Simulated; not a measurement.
# Simulated STM of Hf2CF2 MXene, 2 layers, AB, part 4 of 4

Aim: Tersoff-Hamann images and vacuum spectra of Hf2CF2 MXene, 2 layers, AB.

Plane-wave DFT, LDA, built-in PAW (the session's first sound run).

So far, work function, upper face (eV): step 3 (band densities for the images, LDA) 3.74; step 4 (another functional: hamiltonian.xc = "rpbe") 3.12.

## 5. Another functional: hamiltonian.xc = "r2scan"

This step: plane-wave DFT, r2SCAN, built-in PAW; Tersoff-Hamann images, but for the change named below.

The geometry is kept and the functional is r2SCAN; other changes against the main runs: but for the change named below files.

The input, input.yaml:

```yaml
crystal:
  lattice:
    - [3.2035570476, 0.0, 0.0]
    - [-1.6017785238, 2.7743617857, 0.0]
    - [0.0, 0.0, 29.8703520244]
  atoms:
    - { symbol: F, position: [0.3333333333, 0.6666666667, 0.284563101] }
    - { symbol: Hf, position: [0.6666666667, 0.3333333333, 0.3283145554] }
    - { symbol: C, position: [0.0, 0.0, 0.3682678756] }
    - { symbol: Hf, position: [0.3333333333, 0.6666666667, 0.4082231797] }
    - { symbol: F, position: [0.6666666667, 0.3333333333, 0.4519769701] }
    - { symbol: F, position: [0.6666666667, 0.3333333333, 0.5480230299] }
    - { symbol: Hf, position: [0.0, 0.0, 0.5917768203] }
    - { symbol: C, position: [0.3333333333, 0.6666666667, 0.6317321244] }
    - { symbol: Hf, position: [0.6666666667, 0.3333333333, 0.6716854446] }
    - { symbol: F, position: [0.0, 0.0, 0.715436899] }
kpoints:
  mp_grid: { grid: [24, 24, 1] }
hamiltonian:
  xc: r2scan
scf:
  occupations: { method: fermi_dirac, width: 0.05 }
  convergence: { dr2_threshold: 1.0e-09 }
  n_extra_bands: 18
efield:
  axis: 3
  dipole_correction: true
  ramp_position: 0.97
  ramp_width: 0.06
output:
  band_densities: [{ e_range: [-1.5, 0] }, { e_range: [0, 1.5] }]
  write_potential: true
  write_density: true
  volumetric_format: npy
basis:
  ecutwfc: "600 eV"
```

Launch:

```
dft run input.yaml --threads 4 --pin off --max-ram 6144MiB --backend cpu --events-out ev --progress --plain --runs-dir out
```

Numbers of over 12 decimals in the logs are rounded to 6 here.

Output:

```text
[...]
Crystal: 10 atoms, lattice volume = 265.482 Å³
Basis set: ecut = 600 eV, 8831 PW (Γ), exchange–correlation on 108×108×960 points (64 copies of the dense FFT grid, shifted against one another)
Bands: 88, of which v1, the nominal top of the filled ones, is band 70 counted from 1 (69 counted from 0)
Symmetry: 6 space group operations
k-points: 61 of 576 (time reversal used)
[...]
SCF iter   1: F=—  HF=-66686.345302 eV  |F-HF|=—  |Δ(HF+E_count)|=         —  Δρ=1.01e-2  dr2=2.56e-1  dr2_τ=6.21e-1  ethr=1.77e-3  p=0.000 e·Å  D=2.10e-13 V/Å  ΔV_dip=-0.00 eV  dr2_dipole=1.09e-7  V_vac-E_F(+/−)=3.47/3.47 eV  ⟨swp⟩=6.3  Hψ=19495  notcnv=0  defer=250
[...]
SCF iter  13: F=-66686.539345 eV  HF=-66686.539345 eV  |F-HF|=2.04e-10  |Δ(HF+E_count)|=  8.29e-10  Δρ=3.65e-8  dr2=4.24e-11  dr2_τ=3.83e-13  ethr=1.00e-12  p=0.000 e·Å  D=7.15e-8 V/Å  ΔV_dip=-0.00 eV  dr2_dipole=1.90e-11  V_vac-E_F(+/−)=3.22/3.22 eV  ⟨swp⟩=4.1  Hψ=12482  notcnv=0
SCF 1 converged in 13 iterations: F = -66686.539345 eV  dr2 = 4.24e-11
[...]
SCF converged after 13 iterations
an eigenvalue changed by more than its tolerance at an iteration that met the thresholds in force, so the SCF went on 2 times, its first undamped step at iteration 12: the last check found none over its tolerance
Free energy (F): -66686.539345 eV
[...]
Internal energy: -66686.522847 eV  (E = F + TS)
E sigma→0 (E₀):  -66686.531096 eV
Entropy (-TS):   -0.016497 eV (-1.650 meV/atom)
Fermi energy:    6.877779 eV
Dipole field:    D = -0.000005 V/Å  (p = -0.000007 e·Å, saw-weighted, corrected)
Work function:   Φ+ = 3.2238 eV   Φ− = 3.2237 eV
[...]
--- Band table (eV; the first three rows and the last of 61) ---
  k-point 0: bands = [... 66 lower, 3.1158, 3.1158, 7.1315, 7.1315, 7.1316, 7.1316, 7.4063, 7.4204, ... 14 higher]
  k-point 1: bands = [... 66 lower, 3.1055, 3.1099, 7.0308, 7.0356, 7.1773, 7.1775, 7.4233, 7.4355, ... 14 higher]
  k-point 2: bands = [... 66 lower, 3.0900, 3.0941, 6.7754, 6.7835, 7.3131, 7.3134, 7.4824, 7.4929, ... 14 higher]
  k-point 60: bands = [... 66 lower, 2.6052, 2.6052, 7.3312, 7.3312, 8.2690, 8.2886, 8.2886, 8.3169, ... 14 higher]
--- Band densities, each state counted as filled ---
  window                                       electrons  max residual (eV)  cut levels
  e_range: [-1.5, 0]                            2.583333             2.8e-6           0
  e_range: [0, 1.5]                             3.420139             4.6e-5           0
```

Run time: 2.6 min. Hardware: 4 threads of Arm Neoverse V2, shared host; peak memory 3.2 GiB.

Numbers from this step:

* energy at zero smearing: -66686.5311 eV
* work function, upper face: 3.224 eV
* dipole along the normal: -7.37e-6 e·Å
* decay constant at -1.5 V: 1.227 Å⁻¹
* decay constant at +1.5 V: 0.8858 Å⁻¹

Tip height over the top atom over a1 and a2. Constant current at the density 3.840e-06 e/Å^3, sample bias -1.5 V.

Values in Å, 12 rows by 16 columns, each cell a mean:
```
2.71 2.69 2.65 2.59 2.52 2.44 2.37 2.33 2.34 2.39 2.47 2.55 2.62 2.67 2.70 2.72
2.67 2.64 2.59 2.51 2.44 2.36 2.31 2.30 2.34 2.41 2.50 2.57 2.62 2.66 2.68 2.69
2.60 2.55 2.49 2.42 2.35 2.29 2.27 2.29 2.35 2.42 2.49 2.55 2.60 2.63 2.63 2.63
2.50 2.45 2.39 2.32 2.28 2.25 2.25 2.29 2.34 2.41 2.47 2.51 2.55 2.56 2.56 2.54
2.40 2.35 2.31 2.28 2.26 2.26 2.27 2.30 2.34 2.38 2.43 2.45 2.47 2.48 2.46 2.44
2.34 2.33 2.32 2.31 2.31 2.31 2.31 2.32 2.34 2.36 2.38 2.40 2.40 2.40 2.39 2.37
2.37 2.38 2.39 2.40 2.40 2.39 2.37 2.36 2.35 2.35 2.36 2.36 2.36 2.36 2.36 2.36
2.46 2.48 2.50 2.50 2.49 2.46 2.43 2.40 2.37 2.36 2.35 2.35 2.35 2.37 2.39 2.42
2.56 2.59 2.60 2.59 2.56 2.52 2.47 2.42 2.38 2.36 2.35 2.36 2.38 2.43 2.48 2.52
2.65 2.66 2.66 2.64 2.60 2.55 2.48 2.42 2.38 2.36 2.36 2.39 2.44 2.51 2.57 2.61
2.70 2.70 2.69 2.65 2.60 2.54 2.47 2.40 2.36 2.36 2.39 2.45 2.52 2.59 2.64 2.68
2.72 2.71 2.69 2.64 2.58 2.51 2.43 2.37 2.35 2.37 2.43 2.51 2.58 2.64 2.69 2.71
```
Columns: a1 from 0 to 0.963; rows upwards: a2 from 0 to 0.963.

Tip height over the top atom over a1 and a2. Constant current at the density 2.481e-05 e/Å^3, sample bias +1.5 V.

Ten even steps from '_' (2.23 Å) to '@' (2.68 Å):
```
@@@@@@@@%%%%####**++++==========++++**####%%%%@@@@@@@@
@@@@@@%%%%####****++============++****####%%%%@@@@@@@@
@@@@%%%%%%##****++++==========++++****##%%%%%%@@@@@@@@
@@%%%%%%####****++++========++++****####%%%%%%@@@@@@@@
%%%%######****++++==========++++****######%%%%%%%%%%%%
######******++++++========++++++******######%%%%%%%%%%
####******++++++==========++++++******################
******++++++++============++++++++**********######****
++++++++++==================++++++++++****************
++++============================++++++++++++++++++++++
======================================================
================================----------------------
--==========++++++==========--------::::::::::::------
--======++++++++++++======------::::::......::::::----
======++++++++++++++======----::................::----
==++++++********++++++==----::....__________....::----
++++**************++++==----::..____________..::----==
++******####******++++==--::::..__________..::::--==++
**##############****++==--::....________....::--==++**
######%%%%######****++==--::....______....::--==++****
##%%%%%%%%%%####****++==--::....____....::--==++****##
%%%%%%%%%%%%%%####**++==--::::......::::--==++**####%%
@@@@@@@@@@%%%%####**++==--::::....::::--==++**####%%%%
@@@@@@@@@@%%%%####**++==----::::::----==++**####%%%%@@
@@@@@@@@@@%%%%##****++==------------==++****##%%%%@@@@
@@@@@@@@@@%%%%##****++==----------==++****##%%%%@@@@@@
@@@@@@@@@@%%####**++++====----====++++**####%%@@@@@@@@
```
Columns: a1 from 0 to 0.963; rows upwards: a2 from 0 to 0.963.

The work function comes to 3.22 eV, -0.52 eV from the first level.

## 6. The same run with other settings

This step: plane-wave DFT, LDA, built-in PAW; Tersoff-Hamann images.

A run with a changed input: it repeats the earlier run that gave the images with kpoints.mp_grid.grid from [24, 24, 1] to [5, 5, 1]; its output block differs too.

input.yaml, as its differences from that of step 5:

```diff
@@ -17,5 +17,5 @@
 kpoints:
-  mp_grid: { grid: [24, 24, 1] }
+  mp_grid: { grid: [5, 5, 1] }
 hamiltonian:
-  xc: r2scan
+  xc: lda
 scf:
```

Output:

```text
[...]
Crystal: 10 atoms, lattice volume = 265.482 Å³
Basis set: ecut = 600 eV, 8831 PW (Γ)
Bands: 88, of which v1, the nominal top of the filled ones, is band 70 counted from 1 (69 counted from 0)
Symmetry: 6 space group operations
k-points: 5 of 25 (time reversal used)
[...]
SCF iter   1: F=—  HF=-65579.660736 eV  |F-HF|=—  |Δ(HF+E_count)|=         —  Δρ=8.20e-3  dr2=1.53e-1  ethr=1.77e-3  p=0.000 e·Å  D=2.10e-13 V/Å  ΔV_dip=-0.00 eV  dr2_dipole=9.19e-7  V_vac-E_F(+/−)=4.14/4.14 eV  ⟨swp⟩=6.6  Hψ=1658  notcnv=0  defer=16
[...]
SCF iter  11: F=-65579.642790 eV  HF=-65579.642790 eV  |F-HF|=7.28e-11  |Δ(HF+E_count)|=  3.06e-10  Δρ=2.29e-7  dr2=2.58e-10  ethr=1.00e-12  p=0.000 e·Å  D=5.93e-9 V/Å  ΔV_dip=-0.00 eV  dr2_dipole=5.70e-11  V_vac-E_F(+/−)=3.99/3.99 eV  ⟨swp⟩=13.2  Hψ=1723  notcnv=0
SCF 1 converged in 11 iterations: F = -65579.642790 eV  dr2 = 2.58e-10
[...]
SCF converged after 11 iterations
Free energy (F): -65579.642790 eV
[...]
Internal energy: -65579.611368 eV  (E = F + TS)
E sigma→0 (E₀):  -65579.627079 eV
Entropy (-TS):   -0.031422 eV (-3.142 meV/atom)
Fermi energy:    6.121006 eV
Dipole field:    D = -0.000009 V/Å  (p = -0.000013 e·Å, saw-weighted, corrected)
Work function:   Φ+ = 3.9873 eV   Φ− = 3.9871 eV
[...]
--- Band table (eV; the first three rows and the last of 5) ---
  k-point 0: bands = [... 66 lower, 3.0100, 3.0100, 6.6115, 6.6115, 6.6117, 6.6117, 6.8860, 6.9059, ... 14 higher]
  k-point 1: bands = [... 66 lower, 2.9356, 2.9386, 5.3352, 5.3421, 7.2784, 7.3211, 7.5763, 7.5772, ... 14 higher]
  k-point 2: bands = [... 66 lower, 2.9824, 2.9846, 4.0577, 4.0687, 8.5871, 8.6951, 8.9804, 9.0244, ... 14 higher]
  k-point 4: bands = [... 66 lower, 2.5565, 2.5586, 5.5410, 5.5492, 8.0949, 8.1079, 8.9773, 9.0132, ... 14 higher]
--- Band densities, each state counted as filled ---
  window                                       electrons  max residual (eV)  cut levels
  e_range: [-1.5, 0]                            2.880000             1.1e-6           0
  e_range: [0, 1.5]                             3.440000             3.8e-4           0
```

Wall time 7.3 s (4 threads); peak memory 1.1 GiB; 27 s of CPU time.

| quantity | this run | earlier run | difference |
| --- | --- | --- | --- |
| work function, upper face (eV) | 3.987 | 3.740 | 0.25 |
| decay constant at -1.5 V (Å⁻¹) | 1.326 | 1.222 | 0.10 |
| corrugation at -1.5 V, setpoint from 2.5 Å (Å) | 0.5333 | 0.4125 | 0.12 |
| decay constant at +1.5 V (Å⁻¹) | 0.9377 | 0.8484 | 0.089 |
| corrugation at +1.5 V, setpoint from 2.5 Å (Å) | 0.2337 | 0.2307 | 0.0030 |

What moves beyond 0.01 in its unit (for the dipole 0.5 % and 5e-5 e·Å, for corrugations under 0.1 Å a tenth of their size): work function, upper face (+0.247 eV), corrugation at -1.5 V, setpoint from 2.5 Å (+0.121 Å), decay constant at -1.5 V (+0.104 Å⁻¹) and decay constant at +1.5 V (+0.0893 Å⁻¹).

The change shows in the results, which are not taken further.

## 7. Varying the input: efield.ramp_width = 0.15

Another changed input: it repeats the earlier run that gave the images with efield.ramp_width from 0.06 to 0.15; its output block differs too.

input.yaml, as its differences from that of step 6:

```diff
@@ -17,3 +17,3 @@
 kpoints:
-  mp_grid: { grid: [5, 5, 1] }
+  mp_grid: { grid: [24, 24, 1] }
 hamiltonian:
@@ -28,3 +28,3 @@
   ramp_position: 0.97
-  ramp_width: 0.06
+  ramp_width: 0.15
 output:
```

Output:

```text
[...]
Crystal: 10 atoms, lattice volume = 265.482 Å³
Basis set: ecut = 600 eV, 8831 PW (Γ)
Bands: 88, of which v1, the nominal top of the filled ones, is band 70 counted from 1 (69 counted from 0)
Symmetry: 6 space group operations
k-points: 61 of 576 (time reversal used)
[...]
SCF iter   1: F=—  HF=-65579.729320 eV  |F-HF|=—  |Δ(HF+E_count)|=         —  Δρ=8.33e-3  dr2=2.32e-1  ethr=1.77e-3  p=0.014 e·Å  D=9.41e-3 V/Å  ΔV_dip=-0.28 eV  dr2_dipole=4.74e-2  V_vac-E_F(+/−)=3.75/4.05 eV  ⟨swp⟩=6.4  Hψ=20408  notcnv=0  defer=241
[...]
SCF iter  10: F=-65579.706021 eV  HF=-65579.706021 eV  |F-HF|=2.62e-10  |Δ(HF+E_count)|=  8.29e-10  Δρ=2.68e-7  dr2=9.05e-11  ethr=1.00e-12  p=-0.000 e·Å  D=-2.41e-7 V/Å  ΔV_dip=0.00 eV  dr2_dipole=3.86e-13  V_vac-E_F(+/−)=3.74/3.74 eV  ⟨swp⟩=13.2  Hψ=18246  notcnv=0
SCF 1 converged in 10 iterations: F = -65579.706021 eV  dr2 = 9.05e-11
[...]
SCF converged after 10 iterations
Free energy (F): -65579.706021 eV
[...]
Internal energy: -65579.688893 eV  (E = F + TS)
E sigma→0 (E₀):  -65579.697457 eV
Entropy (-TS):   -0.017128 eV (-1.713 meV/atom)
Fermi energy:    6.371068 eV
Dipole field:    D = 0.000000 V/Å  (p = 0.000001 e·Å, saw-weighted, corrected)
Work function:   Φ+ = 3.7405 eV   Φ− = 3.7405 eV
[...]
--- Band table (eV; the first three rows and the last of 61) ---
  k-point 0: bands = [... 66 lower, 2.9709, 2.9709, 6.5959, 6.5959, 6.5960, 6.5960, 6.8777, 6.8970, ... 14 higher]
  k-point 1: bands = [... 66 lower, 2.9596, 2.9646, 6.4949, 6.5017, 6.6405, 6.6408, 6.8976, 6.9131, ... 14 higher]
  k-point 2: bands = [... 66 lower, 2.9433, 2.9480, 6.2510, 6.2616, 6.7728, 6.7732, 6.9568, 6.9686, ... 14 higher]
  k-point 60: bands = [... 66 lower, 2.5319, 2.5319, 6.8041, 6.8041, 7.7127, 7.7369, 7.7369, 7.7662, ... 14 higher]
--- Band densities, each state counted as filled ---
  window                                       electrons  max residual (eV)  cut levels
  e_range: [-1.5, 0]                            2.666667             3.5e-6           0
  e_range: [0, 1.5]                             3.656250             4.5e-4           0
```

It took 86 s on 4 threads; peak memory 2.7 GiB; 5.7 min of CPU time.

Numbers from this step:

```
energy at zero smearing   : -65579.6975 eV
work function, upper face : 3.740 eV
dipole along the normal   : 7.10e-7 e·Å
decay constant at -1.5 V  : 1.222 Å⁻¹
decay constant at +1.5 V  : 0.8483 Å⁻¹
```

Tip height over the top atom over a1 and a2. Constant current at the density 4.642e-06 e/Å^3, sample bias -1.5 V.

Values in Å, 12 rows by 16 columns, each cell a mean:
```
2.69 2.67 2.64 2.58 2.51 2.45 2.39 2.36 2.37 2.41 2.48 2.54 2.60 2.65 2.68 2.70
2.65 2.62 2.57 2.51 2.44 2.38 2.34 2.34 2.37 2.42 2.49 2.56 2.61 2.65 2.66 2.67
2.58 2.54 2.49 2.43 2.37 2.33 2.31 2.33 2.37 2.43 2.49 2.54 2.59 2.61 2.62 2.61
2.50 2.45 2.40 2.35 2.32 2.30 2.30 2.33 2.37 2.42 2.47 2.51 2.54 2.55 2.55 2.53
2.41 2.38 2.34 2.32 2.31 2.30 2.31 2.33 2.36 2.40 2.44 2.46 2.48 2.48 2.47 2.45
2.37 2.36 2.35 2.34 2.34 2.34 2.35 2.35 2.37 2.39 2.41 2.42 2.42 2.42 2.41 2.39
2.39 2.40 2.41 2.41 2.41 2.40 2.39 2.38 2.38 2.38 2.39 2.39 2.39 2.39 2.38 2.38
2.46 2.48 2.50 2.50 2.49 2.47 2.44 2.42 2.40 2.39 2.38 2.38 2.39 2.39 2.41 2.43
2.55 2.57 2.58 2.57 2.55 2.52 2.48 2.44 2.41 2.39 2.38 2.39 2.41 2.44 2.48 2.52
2.63 2.64 2.64 2.62 2.58 2.54 2.49 2.44 2.40 2.39 2.39 2.42 2.46 2.51 2.56 2.60
2.68 2.68 2.67 2.64 2.59 2.54 2.47 2.42 2.39 2.39 2.41 2.46 2.52 2.58 2.62 2.66
2.70 2.69 2.67 2.62 2.57 2.50 2.44 2.39 2.38 2.39 2.44 2.50 2.57 2.63 2.67 2.69
```
Columns: a1 from 0 to 0.963; rows upwards: a2 from 0 to 0.963.

Tip height over the top atom over a1 and a2. Constant current at the density 5.698e-05 e/Å^3, sample bias +1.5 V.

Ten even steps from '0' (2.38 Å) to '9' (2.61 Å):
```
999987765443333344567789999
999887655433333345567889999
998876654433333445667889999
888766554433334455667888898
877665544333334455667788888
776655443333334455667777777
665554443333344455566677776
555444333333334445555666665
444443333333334444455555555
443333333333333344444444444
333333333333333333333333333
333333333333333322222222222
233333343333332222221122222
233344444433322211111111122
333444444433322111000011122
344455554443221100000001122
445555555443221100000011223
455666655443221000000012234
566666665543221000000122345
677777765543211000001123455
778887766543211000011234566
888888776543221101122345677
899988776543221111223456778
999988776543221112234567788
999998776543222222345677899
999988765543222223455678899
999988765443322334456788999
```
Columns: a1 from 0 to 0.963; rows upwards: a2 from 0 to 0.963.

| quantity | this run | earlier run | difference |
| --- | --- | --- | --- |
| work function, upper face (eV) | 3.740 | 3.740 | -4.2e-6 |
| decay constant at -1.5 V (Å⁻¹) | 1.222 | 1.222 | -9.6e-6 |
| corrugation at -1.5 V, setpoint from 2.5 Å (Å) | 0.4125 | 0.4125 | -1.2e-9 |
| decay constant at +1.5 V (Å⁻¹) | 0.8483 | 0.8484 | -7.1e-5 |
| corrugation at +1.5 V, setpoint from 2.5 Å (Å) | 0.2307 | 0.2307 | 1.1e-5 |

Nothing in the table moves by 0.01 in its unit.

## 8. Summary of results

```
work function                                                         : 3.74 eV
filled states, sample bias -1 V, setpoint the mean density at 2.5 Å   : corrugation 0.37 Å, highest over F
filled states, sample bias -1 V, setpoint the mean density at 4 Å     : corrugation 0.11 Å, highest over F
filled states, sample bias -1.5 V, setpoint the mean density at 2.5 Å : corrugation 0.41 Å, highest over F
filled states, sample bias -1.5 V, setpoint the mean density at 4 Å   : corrugation 0.13 Å, highest over F
filled states, sample bias -2.5 V, setpoint the mean density at 2.5 Å : corrugation 0.43 Å, highest over F
filled states, sample bias -2.5 V, setpoint the mean density at 4 Å   : corrugation 0.14 Å, highest over F
empty states, sample bias +1 V, setpoint the mean density at 2.5 Å    : corrugation 0.54 Å, highest over F
empty states, sample bias +1 V, setpoint the mean density at 4 Å      : corrugation 0.098 Å, highest over F
empty states, sample bias +1.5 V, setpoint the mean density at 2.5 Å  : corrugation 0.23 Å, highest over F
empty states, sample bias +1.5 V, setpoint the mean density at 4 Å    : corrugation 0.037 Å, highest over F
empty states, sample bias +2.5 V, setpoint the mean density at 2.5 Å  : corrugation 0.065 Å, highest over Hf
empty states, sample bias +2.5 V, setpoint the mean density at 4 Å    : corrugation 0.0058 Å, too flat to name a site
```

The bright spots lie over F in the filled states and over F or, by bias and height, over Hf in the empty states, with corrugations from 0.0058 to 0.54 Å. Between 3 and 5 Å the density falls as exp(−2κz) with κ from 0.78 to 1.26 Å⁻¹, so the current drops by a factor of 4.7 to 13 per ångström. The Tersoff-Hamann model takes an s-wave tip and leaves out forces between tip and sample. Images nearer than 3 Å are at the edge of what it can describe. The main runs have no spin polarisation; a magnetic state could lie lower and would change these results. Spin-orbit coupling is left out, which matters for the bands of elements this heavy. The MXene's terminations sit over the metal atoms of its far layer; the site over carbon or nitrogen, which some compounds prefer, was not run.

[Logs are printed without paths, hosts, clocks, repeated set-up lines and the standing remarks that a program may print on its own settings, such as how far it seeks lower states.]

[Hosts, paths, dates, database ids (printed as entryN), source tags and the programs' standing remarks are cut or masked in the printed files.]
